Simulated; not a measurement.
# Ru (P6_3/mmc): electron–phonon coupling and resistivity, part 2 of 3

Aim: how strongly do electrons couple to phonons in Ru (P6_3/mmc), and what resistivity does that give?

DFT PBE, scalar-relativistic, plane waves, PAW; PAW set soft_1.

So far. Step 2 (Relaxation): The largest force is now zero by symmetry and the largest stress component 0.011 GPa. Step 3 (Tight relaxation): The largest force is now zero by symmetry and the largest stress component 0.0012 GPa, small enough for phonons. The relaxed cell has a = 2.719, c = 4.296 Å (conventional setting).

## (4) Coupling and resistivity: q 3×3×2, k 9×9×6, scattering 18×18×8

Phonons, couplings and the Boltzmann equation in one run.

input.yaml

```yaml
crystal:
  lattice:
    - [2.7194809999, 0.0, 0.0]
    - [-1.3597405, 2.355139631, 0.0]
    - [0.0, 0.0, 4.2964067716]
  atoms:
    - { symbol: Ru, position: [0.3333333333, 0.6666666667, 0.25] }
    - { symbol: Ru, position: [0.6666666667, 0.3333333333, 0.75] }
kpoints:
  mp_grid: { grid: [9, 9, 6] }
hamiltonian:
  xc: pbe
  pseudopotentials: { kind: paw, paw: { folder: soft_1 } }
scf:
  occupations: { method: methfessel_paxton, width: 0.2 }
output:
  eigenvalues: true
phonons:
  method: dfpt
  qmesh: [3, 3, 2]
  temperatures: { t_max: 1000, t_step: 50 }
  qpath:
    path:
      - [[0.0, 0.0, 0.0], [0.5, 0.0, 0.0], [0.33333333, 0.33333333, 0.0], [0.0, 0.0, 0.0], [0.0, 0.0, 0.5], [0.5, 0.0, 0.5], [0.33333333, 0.33333333, 0.5], [0.0, 0.0, 0.5]]
      - [[0.5, 0.0, 0.5], [0.5, 0.0, 0.0]]
    npoints: 6
  electrical_resistivity:
    mesh: [18, 18, 8]
    temperatures: [20.0, 50.0, 80.0, 100.0, 150.0, 200.0, 273.0, 300.0, 400.0, 500.0, 600.0, 800.0]
  superconductivity: { mesh: [18, 18, 8] }
```

Command:

```console
$ dft run input.yaml --threads 16 --pin off --max-ram 92160MiB --backend cuda --events-out ev --progress --plain --runs-dir out --max-vram 78GiB
```

Numbers of over 12 decimals in the logs are rounded to 6 here.

Log:

```text
[...]
Crystal: 2 atoms, lattice volume = 27.517 Å³
Basis set: ecut = 420 eV, 537 PW (Γ), exchange–correlation on 40×40×60 points (8 copies of the dense FFT grid, shifted against one another)
Bands: 20, of which v1, the nominal top of the filled ones, is band 16 counted from 1 (15 counted from 0)
Symmetry: 24 space group operations
k-points: 48 of 486
[...]
SCF iter   1: F=—  HF=-11758.741235 eV  |F-HF|=—  |Δ(HF+E_count)|=         —  Δρ=1.21e-1  dr2=3.94e0  ethr=3.10e-3  ⟨swp⟩=4.9  Hψ=8374  notcnv=0
automatic band count: the SCF goes on with 24 bands, as 20 were too few: they end inside the smearing window of the response
[...]
SCF iter   2: F=—  HF=-11757.521432 eV  |F-HF|=—  |Δ(HF+E_count)|=    1.22e0  S|Δr|=    0.00e0  Δρ=3.00e-2  dr2=1.57e-1  ethr=3.10e-3  ⟨swp⟩=2.4  Hψ=2488  notcnv=0  defer=48
[...]
SCF iter   9: F=-11757.482602 eV  HF=-11757.482602 eV  |F-HF|=3.64e-12  |Δ(HF+E_count)|=  2.55e-11  S|Δr|=    0.00e0  Δρ=9.08e-8  dr2=4.46e-13  ethr=1.00e-12  ⟨swp⟩=6.8  Hψ=4353  notcnv=0
SCF 1 converged in 9 iterations: F = -11757.482602 eV  dr2 = 4.46e-13
[...]
NSCF: frozen V_eff on 48 k-points, pencils in batches of 32, up to order 96
[...]
NSCF: frozen V_eff on 48 k-points
[...]
DFPT response loops at q = (0, 0, 0) (fractional): preconditioner auto → Kerker (q_TF=auto, 2.798 Å⁻¹) (partly filled bands, converged f_vac=0.000); β = 1.00, the filter's whole step (`scf.mixing.beta` (0.50) is not read by the response loops under this deck's `scf.mixing.preconditioner`; to damp them name `kerker` or `kerker_dos`, under which they read `scf.mixing.beta`, and type it under 1.00, their step now; both keys bind the ground state too); Anderson in place of MSR1; while a model of the screening serves, it and β = 1 on shorter waves in the place of filter and β
[...]
Bands: 24, of which v1, the nominal top of the filled ones, is band 16 counted from 1 (15 counted from 0)
[...]
SCF iter   1: F=—  HF=-11758.741235 eV  |F-HF|=—  |Δ(HF+E_count)|=         —  Δρ=1.21e-1  dr2=3.94e0  ethr=3.10e-3  ⟨swp⟩=4.9  Hψ=4735  notcnv=0
[...]
SCF iter   3: F=—  HF=-11757.484230 eV  |F-HF|=—  |Δ(HF+E_count)|=   3.72e-2  S|Δr|=    0.00e0  Δρ=9.20e-3  dr2=9.34e-3  ethr=4.90e-4  ⟨swp⟩=1.0  Hψ=1536  notcnv=0  defer=48
[...]
SCF 2 converged in 9 iterations: F = -11757.482602 eV  dr2 = 4.36e-13
[...]
SCF converged after 9 iterations
[...]
mean free path at 50 K (of a tensor a third of its trace): 597 nm by what each carries, 446 by the Fermi surface alone
  Hall coefficient in a weak field at 50 K (a third of the trace): 1.625e-10 m³/C (as a tensor it moves by 25.3 % between the two finest meshes); by each state's relaxation time: 1.638e-10 m³/C; by a constant relaxation time: 9.326e-11 m³/C
[...]
the resistivity times a path that all electrons share, by the Fermi surface of the deck's mesh alone (a third of the trace): 4.824e-16 Ω·m²
  not converged in the mesh (λ; λ_tr; the resistivity at 20 K by 26.35 %; the resistivity at 50 K by 15.29 %; the resistivity at 80 K by 14.52 %; the resistivity at 100 K by 14.32 %; the resistivity at 150 K by 14.27 %; the resistivity at 200 K by 14.26 %; the resistivity at 273 K by 14.16 %; the resistivity at 300 K by 14.11 %; the resistivity at 400 K by 13.93 %; the resistivity at 500 K by 13.80 %; the resistivity [...]
  vibrations of 18 cells: unjudged by the run; compare a larger repeat
  the changes of the potential over all sites missed a rigid shift's by 0.00 % (the site terms' by 0.00 %)
  at the force constants' own smearing the fine mesh and the k-points of their solves give squared frequencies that differ by 23.2 % of the larger at the most, at (0.3333, 0.3333, 0)
--- Superconductivity: potentials and phonons of a 3×3×2 supercell ---
           mesh         λ    ħω_log (meV)  μ* declared at (meV)
        18×18×8    0.4582          23.029               23.934
          9×9×4    0.4683          23.014               23.893
  λ by the species' shares of the modes' patterns: Ru 0.4582
  with the Fermi level up to 31.9 meV (the hardest mode) off, states and modes as they are: density of states 0.8249 to 0.8307 /eV of one spin and cell, λ 0.4560 to 0.4621
  transition temperature on the deck's mesh (K), isotropic and anisotropic, restricted to the Fermi surface (FSR) and over the full bandwidth (FBW), and the last with the density of states resolved in a narrower window:
        μ*   McMillan   Allen–Dynes      iso. FSR      iso. FBW    aniso. FSR    aniso. FBW  narrow window
      0.08      3.127         3.185         3.046         3.046         3.185         3.185          3.186
      0.10      2.243         2.281         2.131         2.131         2.258         2.258          2.259
      0.12      1.521         1.545         1.409         1.409         1.521         1.521          1.522
      0.13      1.221         1.240         1.117         1.117         1.221         1.221          1.221
      0.14      0.960         0.974         0.868         0.869         0.963         0.963          0.963
      0.16      0.552         0.560         0.489         0.490         0.564         0.564          0.564
      0.20      0.120         0.121         0.105         0.105         0.140         0.141          0.140
  isotope coefficients −∂ln Tc/∂ln M under μ* = 0.13, the force constants as they are, of the isotropic transitions restricted to the Fermi surface and over the full bandwidth: Ru 0.296 and 0.296
  gaps at the Fermi level over the full bandwidth under μ* = 0.1, 0.564 K: 0.136 to 0.413 meV
[...]
not converged in the mesh (λ, the transition temperature): between neighbouring meshes, the two finest first, λ moves by 2.19 % and the anisotropic transition temperature over the full bandwidth at μ* = 0.13 by 12.42 %; converged means that the two finest part by at most 2.00 % and 5.00 %
  vibrations of 18 cells: unjudged by the run; compare a larger repeat
[...]
```

Wall time 43 s (1 × NVIDIA GB200 with 16 threads of Arm Neoverse V2, shared host); peak memory 3.1 GiB.

This step gave:

- zero-point energy: 0.07401 eV/cell
- share of imaginary modes in the plain interpolation between solved wavevectors: 0
- highest frequency, solved or plainly interpolated: 272.6 cm⁻¹
- Debye temperature (second moment): 379 K
- resistivity at 300 K: 6.97 μΩ cm, mean of the axes
- coupling constant λ: 0.4582
- density of states at the Fermi level: 0.8263 states/eV a spin and cell
- log mean phonon energy ħω_log: 23.03 meV
- transport coupling constant λ_tr: 0.4882, 0.4882, 0.445 (xx, yy, zz)
- Drude plasma energy: 8.175, 8.175, 9.329 eV (xx, yy, zz)
- resistivity times mean free path: 5.309, 5.309, 3.856 × 10⁻¹⁶ Ω m² (xx, yy, zz)
- second-moment phonon energy ħω₂: 23.93 meV
- coupling λ by branch: 0.0881, 0.0836, 0.0839, 0.0715, 0.0696, 0.0614 (branches by rank of frequency)

The Eliashberg function α²F has structure finer than the step of the table below, so its rows give means over 1 meV, whole bins alone (the curve runs from 0.124 to 31.7 meV). Peaks (meV: height): α²F 20.3: 0.472, 22.3: 0.476, 25.8: 0.543, 30.0: 0.540; α²F tr 20.3: 0.511, 22.3: 0.539, 25.8: 0.558, 30.0: 0.559.

Table of Eliashberg function α²F by phonon energy; means over each step:

```tsv
phonon energy (meV)	α²F	α²F tr
3	5.1e-5	0
4	1.9e-4	5.2e-5
5	5.6e-4	1.5e-4
6	9.7e-4	3.1e-4
7	0.00155	5.9e-4
8	0.00233	0.00109
9	0.00332	0.00178
10	0.00443	0.00264
11	0.00579	0.00362
12	0.00755	0.00485
13	0.00996	0.00658
14	0.0138	0.00952
15	0.0198	0.0144
16	0.0429	0.0381
17	0.104	0.104
18	0.227	0.232
19	0.325	0.333
20	0.435	0.465
21	0.342	0.376
22	0.376	0.416
23	0.328	0.346
24	0.346	0.357
25	0.447	0.472
26	0.520	0.532
27	0.401	0.412
28	0.277	0.292
29	0.350	0.362
30	0.491	0.506
31	0.291	0.293
```

By its own test the run is not converged in the mesh. λ = 0.458 and 6.97 μΩ cm at 300 K. The run's own test puts 14 % between its two finest meshes on the component of the resistivity at 300 K that moves most, so it is not converged.

## (5) Electron–phonon run: q 3×3×2, k 12×12×6, scattering 24×24×12

The next rung changes the k mesh of the density and its response; the scattering mesh, which samples the Fermi surface.

input.yaml: that of step 4 with these lines changed.

```diff
@@ -9,3 +9,3 @@
 kpoints:
-  mp_grid: { grid: [9, 9, 6] }
+  mp_grid: { grid: [12, 12, 6] }
 hamiltonian:
@@ -27,4 +27,4 @@
   electrical_resistivity:
-    mesh: [18, 18, 8]
+    mesh: [24, 24, 12]
     temperatures: [20.0, 50.0, 80.0, 100.0, 150.0, 200.0, 273.0, 300.0, 400.0, 500.0, 600.0, 800.0]
-  superconductivity: { mesh: [18, 18, 8] }
+  superconductivity: { mesh: [24, 24, 12] }
```

Log:

```text
[...]
Crystal: 2 atoms, lattice volume = 27.517 Å³
Basis set: ecut = 420 eV, 537 PW (Γ), exchange–correlation on 40×40×60 points (8 copies of the dense FFT grid, shifted against one another)
Bands: 20, of which v1, the nominal top of the filled ones, is band 16 counted from 1 (15 counted from 0)
Symmetry: 24 space group operations
k-points: 76 of 864
[...]
0.16      0.658         0.667         0.583         0.582         0.658         0.657          0.657
      0.20      0.158         0.160         0.137         0.137         0.175         0.175          0.175
[...]
not converged in the mesh (the transition temperature): between neighbouring meshes, the two finest first, λ moves by 1.31 % and 9.37 % and the anisotropic transition temperature over the full bandwidth at μ* = 0.13 by 6.75 % and 61.96 %; converged means that the two finest part by at most 2.00 % and 5.00 %
  vibrations of 18 cells: unjudged by the run; compare a larger repeat
[...]
[key lines of the parts left out:]
SCF converged after 9 iterations
```

It took 72 s on 1 × NVIDIA GB200 with 16 threads; peak memory 4.9 GiB; 13 min of CPU time.

This step gave:

| Property | Result |
| --- | --- |
| zero-point energy | 0.07258 eV/cell |
| highest frequency, solved or plainly interpolated | 268.2 cm⁻¹ |
| Debye temperature (second moment) | 371 K |
| resistivity at 300 K | 6.968 μΩ cm, mean of the axes |
| coupling constant λ | 0.4687 |
| density of states at the Fermi level | 0.8439 states/eV a spin and cell |
| transport coupling constant λ_tr | 0.5027, 0.5027, 0.4618 (xx, yy, zz) |
| Drude plasma energy | 8.368, 8.368, 9.294 eV (xx, yy, zz) |
| resistivity times mean free path | 5.112, 5.112, 3.834 × 10⁻¹⁶ Ω m² (xx, yy, zz) |
| coupling λ by branch | 0.0899, 0.0852, 0.0874, 0.0729, 0.0697, 0.0637 (branches by rank of frequency) |

By its own test the run is not converged in the mesh. λ = 0.469 and 6.97 μΩ cm at 300 K, against 0.458 and 6.97 in the run with q 3×3×2, k 9×9×6, scattering 18×18×8 (+2.3 % and -0.0 %).

## (6) Coupling and resistivity: q 6×6×3, k 18×18×9, scattering 24×24×12

The next rung changes the q mesh, which sets the reach of the force constants and couplings; the k mesh of the density and its response.

input.yaml: that of step 5 with these lines changed.

```diff
@@ -9,3 +9,3 @@
 kpoints:
-  mp_grid: { grid: [12, 12, 6] }
+  mp_grid: { grid: [18, 18, 9] }
 hamiltonian:
@@ -19,3 +19,3 @@
   method: dfpt
-  qmesh: [3, 3, 2]
+  qmesh: [6, 6, 3]
   temperatures: { t_max: 1000, t_step: 50 }
```

Log:

```text
[...]
Crystal: 2 atoms, lattice volume = 27.517 Å³
Basis set: ecut = 420 eV, 537 PW (Γ), exchange–correlation on 40×40×60 points (8 copies of the dense FFT grid, shifted against one another)
Bands: 20, of which v1, the nominal top of the filled ones, is band 16 counted from 1 (15 counted from 0)
Symmetry: 24 space group operations
k-points: 185 of 2916
[...]
0.12      1.599         1.625         1.482         1.481         1.582         1.580          1.580
      0.13      1.289         1.309         1.180         1.179         1.272         1.271          1.271
      0.14      1.019         1.034         0.922         0.921         1.006         1.004          1.005
      0.16      0.593         0.601         0.525         0.524         0.592         0.591          0.591
      0.20      0.134         0.135         0.117         0.116         0.149         0.148          0.148
[...]
vibrations of 108 cells: unjudged by the run; compare a larger repeat
[...]
[key lines of the parts left out:]
SCF converged after 8 iterations
```

The job ended after 1.8 min (1 × NVIDIA GB200 with 16 threads; peak memory 7.4 GiB; 16 min of CPU time).

This step gave:

```yaml
zero_point_energy: 0.07158 eV/cell
highest_frequency_solved_or_plainly_interpolated: 260.0 cm⁻¹
debye_temperature_second_moment: 365 K
resistivity_at_300_k: 6.872 μΩ cm, mean of the axes
coupling_constant_lambda: 0.4622
density_of_states_at_the_fermi_level: 0.8429 states/eV a spin and cell
log_mean_phonon_energy_omega_log: 23.13 meV
transport_coupling_constant_lambda_tr: 0.4938, 0.4938, 0.4579 (xx, yy, zz)
drude_plasma_energy: 8.365, 8.365, 9.294 eV (xx, yy, zz)
resistivity_times_mean_free_path: 5.117, 5.117, 3.836 × 10⁻¹⁶ Ω m² (xx, yy, zz)
second_moment_phonon_energy_omega: 24.02 meV
coupling_lambda_by_branch: 0.0882, 0.0842, 0.0866, 0.072, 0.068, 0.0631 (branches by rank of frequency)
```

By its own test the run is not converged in the mesh. λ = 0.462 and 6.87 μΩ cm at 300 K, against 0.469 and 6.97 in the run with q 3×3×2, k 12×12×6, scattering 24×24×12 (-1.4 % and -1.4 %). The run's own test puts 12 % between its two finest meshes on the component of the resistivity at 300 K that moves most, more than that change; on the next coarser mesh the mean ρ changes by -1.2 % between the two runs, against -1.4 % on the finest.

## (7) Resistivity: q 6×6×3, k 24×24×12, scattering 36×36×16

The next rung changes the k mesh of the density and its response; the scattering mesh, which samples the Fermi surface.

input.yaml: that of step 6 with these lines changed.

```diff
@@ -9,3 +9,3 @@
 kpoints:
-  mp_grid: { grid: [18, 18, 9] }
+  mp_grid: { grid: [24, 24, 12] }
 hamiltonian:
@@ -27,4 +27,4 @@
   electrical_resistivity:
-    mesh: [24, 24, 12]
+    mesh: [36, 36, 16]
     temperatures: [20.0, 50.0, 80.0, 100.0, 150.0, 200.0, 273.0, 300.0, 400.0, 500.0, 600.0, 800.0]
-  superconductivity: { mesh: [24, 24, 12] }
+  superconductivity: { mesh: [36, 36, 16] }
```

Log:

```text
[...]
Crystal: 2 atoms, lattice volume = 27.517 Å³
Basis set: ecut = 420 eV, 537 PW (Γ), exchange–correlation on 40×40×60 points (8 copies of the dense FFT grid, shifted against one another)
Bands: 20, of which v1, the nominal top of the filled ones, is band 16 counted from 1 (15 counted from 0)
Symmetry: 24 space group operations
k-points: 427 of 6912
[...]
0.12      1.496         1.520         1.386         1.385         1.483         1.481          1.481
      0.13      1.199         1.217         1.096         1.096         1.186         1.184          1.184
      0.14      0.941         0.955         0.850         0.850         0.932         0.931          0.931
      0.16      0.538         0.545         0.476         0.476         0.540         0.540          0.540
      0.20      0.115         0.116         0.100         0.100         0.130         0.130          0.130
[...]
vibrations of 108 cells: unjudged by the run; compare a larger repeat
[...]
[key lines of the parts left out:]
SCF converged after 8 iterations
```

Elapsed: 4.3 min, on 1 × NVIDIA GB200 with 16 threads; peak memory 18 GiB; 48 min of CPU time.

This step gave:

- zero-point energy: 0.07143 eV/cell
- highest frequency, solved or plainly interpolated: 258 cm⁻¹
- Debye temperature (second moment): 364 K
- resistivity at 300 K: 6.867 μΩ cm, mean of the axes
- coupling constant λ: 0.4566
- density of states at the Fermi level: 0.8258 states/eV a spin and cell
- log mean phonon energy ħω_log: 23.1 meV
- transport coupling constant λ_tr: 0.4842, 0.4842, 0.4564 (xx, yy, zz)
- Drude plasma energy: 8.269, 8.269, 9.29 eV (xx, yy, zz)
- resistivity times mean free path: 5.253, 5.253, 3.841 × 10⁻¹⁶ Ω m² (xx, yy, zz)
- second-moment phonon energy ħω₂: 24.00 meV
- coupling λ by branch: 0.0863, 0.0837, 0.0864, 0.0713, 0.0671, 0.0618 (branches by rank of frequency)

By its own test the run is not converged in the mesh. λ = 0.457 and 6.87 μΩ cm at 300 K, against 0.462 and 6.87 in the run with q 6×6×3, k 18×18×9, scattering 24×24×12 (-1.2 % and -0.1 %).

(Continued in part 3 of 3.)

[Logs are printed without paths, hosts, clocks, repeated set-up lines and the standing remarks that a program may print on its own settings, such as how far it seeks lower states.]

[Hosts, paths, dates, database ids (printed as entryN), source tags and the programs' standing remarks are cut or masked in the printed files.]
